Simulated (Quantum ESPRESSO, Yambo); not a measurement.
GaN (honeycomb monolayer), treated twice.

The cell holds 2 atoms: 1 Ga and 1 N. Its edges and angles: a = 3.213 Å, b = 3.213 Å, c = 14.000 Å, α = 90.0°, β = 90.0°, γ = 120.0°. Vacuum lies along c.

```xyz
2
Lattice="3.2129 0.0000 0.0000 -1.6064 2.7824 0.0000 0.0000 0.0000 14.0000" Properties=species:S:1:pos:R:3
Ga    0.0000    1.8550    7.0006
N     1.6064    0.9275    6.9994
```

The structure was relaxed with PBE. The runs that relaxed it are not among those shown.

The first (Yambo, G0W0 on PBE, norm-conserving files, 9×9×1 mesh, 86 bands, screening to 129.3 eV, Godby-Needs plasmon pole) moved the gap on the mesh from 2.17 eV to 3.90 eV.

Question: What gap does the second give (Yambo, G0W0 on PBE, norm-conserving files, 9×9×1 mesh, 175 bands, screening to 163.3 eV, Godby-Needs plasmon pole)?

3.97 eV, that is +0.06 eV from the first. More bands and a higher cutoff deepen the correlation part, unequally for the two edges.

In the G0W0 run levels were corrected at 2 k points alone, so a gap called «on the mesh» is the least over those, and an edge elsewhere would be missed.

The norm-conserving file of at least one element keeps a d shell over frozen s and p shells of the same row. Exchange with those shells is missing from the self-energy, an error of 0.3 to 0.9 eV in cases checked, whose sign depends on which edge lies on those atoms.

Measured cost of this study's runs, whether or not they are used above (PBE, GaN, 2 atoms, cutoff 72 Ry), all on 4 MPI ranks of Arm Neoverse V1, shared host:

| program | run | k-mesh | bands | wall time |
| --- | --- | --- | --- | --- |
| Quantum ESPRESSO's pw.x | SCF | 12×12×1 | – | 15 s |
| Quantum ESPRESSO's pw.x | states at fixed density | 9×9×1 | 175 | 44 s |

Each time is that of one step. Some steps read the files of earlier runs, which need not all be listed here.

[Paths, hosts, dates, memory and timing lines, banners, echoed tables and standing remarks are left out of the program output.]

[Logs are printed without paths, hosts, clocks, repeated set-up lines and the standing remarks that a program may print on its own settings, such as how far it seeks lower states.]

[Runs of the session that timed out or met a known fault of the program may be left out.]

[Hosts, paths, dates, database ids (printed as entryN), source tags and the programs' standing remarks are cut or masked in the printed files.]

[This study's Quantum ESPRESSO runs used version 7.5.]
